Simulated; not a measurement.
# Ionisation potential and electron affinity of PtSe2 (1T monolayer), part 2 of 2

Wanted: ionisation potential and electron affinity of PtSe2 (1T monolayer) from density functionals and G0W0.

Density functionals and G0W0, plane waves, PAW, Coulomb interaction cut off across the vacuum. Known limits of the many-body steps: not at the basis limit; coarse mesh for a sheet; no spin polarisation; d states lean on the start; no spin-orbit coupling.

So far. Step 5 (PBE0, 6×6×1 mesh): The gap stands +1.22 eV against PBEsol. Step 6 (G0W0@PBEsol, 170 bands, 6×6×1 mesh): The gap on the mesh goes from 1.69 eV to 2.42 eV, a correction of +0.73 eV. Between the two edge states, bare exchange in place of the xc potential would open the gap by 4.63 eV, and correlation takes back 3.90 eV. The start differs from the 1.42 eV found before because this mesh misses an edge.

## (7) G0W0@PBEsol, 435 bands, 6×6×1 mesh

Level of this step: G0W0 on PBEsol, plane waves, PAW; PAW set soft_1.

Bands and screening cutoff are moved together, since each hides the error of the other.

File input.yaml:

```yaml
crystal:
  lattice:
    - [3.7031659121, 0.0, 0.0]
    - [-1.851582956, 3.2070357543, 0.0]
    - [0.0, 0.0, 28.4]
  atoms:
    - { symbol: Pt, position: [0.0, 0.0, 0.5] }
    - { symbol: Se, position: [0.3333333333, 0.6666666667, 0.5454944555] }
    - { symbol: Se, position: [0.6666666667, 0.3333333333, 0.4545055445] }
  periodic: [true, true, false]
kpoints:
  mp_grid: { grid: [6, 6, 1] }
hamiltonian:
  xc: pbesol
  pseudopotentials: { kind: paw, paw: { folder: soft_1 }, xc_functional: pbe }
scf:
  occupations: { method: fixed }
gw:
  n_empty_bands: 410
  ecut_chi: 66.0
  qp_bands: [v2, c2]
  qp_kpoints: band_edges
  screening: { model: contour_deformation }
```

Launch:

```
> dft run input.yaml --threads 3 --pin off --max-ram 92160MiB --backend cuda --events-out ev --progress --plain --runs-dir out --devices 1 --max-vram 13GiB
```

Numbers of over 12 decimals in the logs are rounded to 6 here.

What it wrote:

```text
GPUs: using 1 of 1 available (devices: 1).
[...]
GPU FFT provider: cuFFT
GPU libraries: cuBLAS 13.8.2, cuFFT 12.4.0, cuSOLVER 12.3.4
Crystal: 3 atoms, lattice volume = 337.284 Å³
Basis set: ecut = 420 eV, 6635 PW (Γ)
Bands: 30, of which v1, the nominal top of the filled ones, is band 25 counted from 1 (24 counted from 0)
Symmetry: 12 space group operations
[...]
k-points: 7 of 36
[...]
1    27     -3.0003   -16.3437    -3.0539   -20.0554  0.6913    -2.3059    -2.3425  root
[...]
6    24     -6.7271   -25.1849     3.4240   -21.5291  0.6891    -6.9617    -6.9590  root
     6    25     -6.7271   -25.1849     3.4240   -21.5291  0.6891    -6.9617    -6.9590  root
     6    26     -3.8997   -15.7059    -2.9081   -19.2546  0.7114    -3.2399    -3.2590  root
     6    27     -3.8997   -15.7059    -2.9081   -19.2546  0.7114    -3.2399    -3.2590  root
[key lines of the parts left out:]
SCF converged after 8 iterations
Free energy (F): -23234.921715 eV
Fermi energy:    -5.751531 eV
```

Run time: 42 s. Hardware: 1 × NVIDIA H100 80GB HBM3 (shared by 6 runs) with 3 threads of AMD EPYC 7R13 (Zen 3), shared host; peak memory 1.7 GiB; 71 s of CPU time.

Numbers from this step:

| Quantity | Value |
| --- | --- |
| bands summed | 435 |
| plane waves in the screening matrix | 439 |
| G0W0 gap on the mesh | 2.518 eV |
| k of the valence top | 0, 0, 0 |
| k of the conduction bottom | 0, 0.1667, 0 |
| starting gap on the mesh | 1.692 eV |
| least direct G0W0 gap on the computed points | 2.597 eV |

Against the run with 6×6×1 mesh, 145 empty bands, screening to 33 eV, PAW set soft_1 files, the gap moves by +0.10 eV.

## (8) G0W0@PBEsol, 908 bands, 6×6×1 mesh

input.yaml, as its differences from that of step 7:

```diff
@@ -17,5 +17,6 @@
   occupations: { method: fixed }
+  convergence: { dr2_threshold: 1.0e-10 }
 gw:
-  n_empty_bands: 410
-  ecut_chi: 66.0
+  n_empty_bands: 883
+  ecut_chi: 110.0
   qp_bands: [v2, c2]
```

What it wrote:

```text
GPUs: using 1 of 1 available (devices: 1).
[...]
GPU FFT provider: cuFFT
GPU libraries: cuBLAS 13.8.2, cuFFT 12.4.0, cuSOLVER 12.3.4
Crystal: 3 atoms, lattice volume = 337.284 Å³
Basis set: ecut = 420 eV, 6635 PW (Γ)
Bands: 30, of which v1, the nominal top of the filled ones, is band 25 counted from 1 (24 counted from 0)
Symmetry: 12 space group operations
[...]
k-points: 7 of 36
[...]
1    27     -3.0002   -16.3438    -3.2545   -20.0555  0.6888    -2.5279    -2.5430  root
[...]
6    24     -6.7269   -25.1850     3.2178   -21.5292  0.6869    -7.1758    -7.1650  root
     6    25     -6.7269   -25.1850     3.2178   -21.5292  0.6869    -7.1758    -7.1650  root
     6    26     -3.8995   -15.7060    -3.0930   -19.2548  0.7092    -3.4350    -3.4439  root
     6    27     -3.8995   -15.7060    -3.0930   -19.2548  0.7092    -3.4350    -3.4439  root
[key lines of the parts left out:]
SCF converged after 10 iterations
Free energy (F): -23234.921715 eV
Fermi energy:    -5.751414 eV
```

Elapsed: 39 s, on 1 × NVIDIA H100 80GB HBM3 (shared by 6 runs) with 3 threads; peak memory 2.7 GiB.

Numbers from this step:

| Item | Value |
| --- | --- |
| bands summed | 908 |
| plane waves in the screening matrix | 895 |
| G0W0 gap on the mesh | 2.597 eV |
| k of the valence top | 0, 0, 0 |
| k of the conduction bottom | 0, 0.1667, 0 |
| starting gap on the mesh | 1.692 eV |
| least direct G0W0 gap on the computed points | 2.667 eV |

Against the run with 6×6×1 mesh, 410 empty bands, screening to 66 eV, PAW set soft_1 files, the gap moves by +0.08 eV.

## (9) G0W0@PBEsol, 1648 bands, 6×6×1 mesh

input.yaml, as its differences from that of step 8:

```diff
@@ -17,6 +17,5 @@
   occupations: { method: fixed }
-  convergence: { dr2_threshold: 1.0e-10 }
 gw:
-  n_empty_bands: 883
-  ecut_chi: 110.0
+  n_empty_bands: 1623
+  ecut_chi: 165.0
   qp_bands: [v2, c2]
```

What it wrote:

```text
GPUs: using 1 of 1 available (devices: 1).
[...]
GPU FFT provider: cuFFT
GPU libraries: cuBLAS 13.8.2, cuFFT 12.4.0, cuSOLVER 12.3.4
Crystal: 3 atoms, lattice volume = 337.284 Å³
Basis set: ecut = 420 eV, 6635 PW (Γ)
Bands: 30, of which v1, the nominal top of the filled ones, is band 25 counted from 1 (24 counted from 0)
Symmetry: 12 space group operations
[...]
k-points: 7 of 36
[...]
1    27     -3.0003   -16.3437    -3.3812   -20.0554  0.6874    -2.6628    -2.6698  root
[...]
6    24     -6.7271   -25.1849     3.0994   -21.5291  0.6860    -7.3022    -7.2836  root
     6    25     -6.7271   -25.1849     3.0994   -21.5291  0.6860    -7.3022    -7.2836  root
     6    26     -3.8997   -15.7059    -3.2092   -19.2546  0.7079    -3.5555    -3.5601  root
     6    27     -3.8997   -15.7059    -3.2092   -19.2546  0.7079    -3.5555    -3.5601  root
[key lines of the parts left out:]
SCF converged after 8 iterations
Free energy (F): -23234.921715 eV
Fermi energy:    -5.751531 eV
```

It took 1.9 min on 1 × NVIDIA H100 80GB HBM3 (shared by 6 runs) with 3 threads; peak memory 5.1 GiB; 3 min of CPU time.

This step gave:

```
bands summed                                 : 1648
plane waves in the screening matrix          : 1595
G0W0 gap on the mesh                         : 2.618 eV
k of the valence top                         : 0, 0, 0
k of the conduction bottom                   : 0, 0.1667, 0
starting gap on the mesh                     : 1.692 eV
least direct G0W0 gap on the computed points : 2.685 eV
```

Against the run with 6×6×1 mesh, 883 empty bands, screening to 110 eV, PAW set soft_1 files, the gap moves by +0.02 eV.

## (10) Edges on one scale

Energies in eV below the vacuum level of the top face. Times are wall times on 1 × NVIDIA H100 80GB HBM3 (shared by 6 runs) with 3 threads of AMD EPYC 7R13 (Zen 3), shared host, good to a factor of about two.

```csv
level,mesh,ionisation potential,electron affinity,difference,time
PBEsol,6×6×1,5.75,4.32,1.42,9.5 s
r2SCAN,9×9×1,6.01,4.35,1.66,7.1 s
HSE06,6×6×1,6.18,4.16,2.02,34 s
PBE0,6×6×1,6.51,3.87,2.64,31 s
"G0W0@PBEsol, 170 bands",6×6×1,5.59,3.17,2.42,12 s
"G0W0@PBEsol, 435 bands",6×6×1,5.95,3.43,2.52,42 s
"G0W0@PBEsol, 908 bands",6×6×1,6.22,3.62,2.60,39 s
"G0W0@PBEsol, 1648 bands",6×6×1,6.36,3.74,2.62,1.9 min
```

## (11) Results

```json
{
 "PBEsol": "IP 5.75 eV, EA 4.32 eV",
 "r2SCAN": "IP 6.01 eV, EA 4.35 eV",
 "HSE06": "IP 6.18 eV, EA 4.16 eV",
 "PBE0": "IP 6.51 eV, EA 3.87 eV",
 "G0W0@PBEsol, 1648 bands (short of the band limit)": "IP 6.36 eV, EA 3.74 eV",
 "estimated G0W0 limit": "IP 6.53 eV, EA 3.88 eV",
 "known limits": "not at the basis limit; coarse mesh for a sheet; no spin polarisation; d states lean on the start; no spin-orbit coupling"
}
```

**Reading.** From 170 to 1648 bands the ionisation potential grows by +0.76 eV while the gap changes by +0.20 eV. A line in one over the bands estimates limits of 6.53 eV and 3.88 eV; the pair below gives 6.46 eV for the first, so the estimate is still climbing and is likely low. The 6×6×1 mesh misses a band edge: over a band path and the mesh of a run apart the PBEsol gap is 1.42 eV, so the G0W0 gap over the zone may lie about 0.27 eV below its value on the mesh. Absolute G0W0 levels, the valence edge above all, usually converge more slowly with bands than the gap, and all values hold for this one mesh. The mesh in the plane is coarse for a sheet; gap and any exciton binding can still move on denser ones. The runs have no spin polarisation. For a closed low-spin shell that is the natural state; where a d or f shell is open it is a constraint, and the gap is then not the crystal's own. With d states at the gap, one-shot GW leans hard on its start. The many-body steps are scalar-relativistic: spin-orbit coupling is not in them.

[Paths, hosts, dates, memory and timing lines, banners, echoed tables and standing remarks are left out of the program output.]

[Logs are printed without paths, hosts, clocks, repeated set-up lines and the standing remarks that a program may print on its own settings, such as how far it seeks lower states.]

[Runs of the session that timed out or met a known fault of the program may be left out.]

[Cells called generated may have been cut or substituted from an entry of the Crystallography Open Database or the Materials Project.]

[Hosts, paths, dates, database ids (printed as entryN), source tags and the programs' standing remarks are cut or masked in the printed files.]
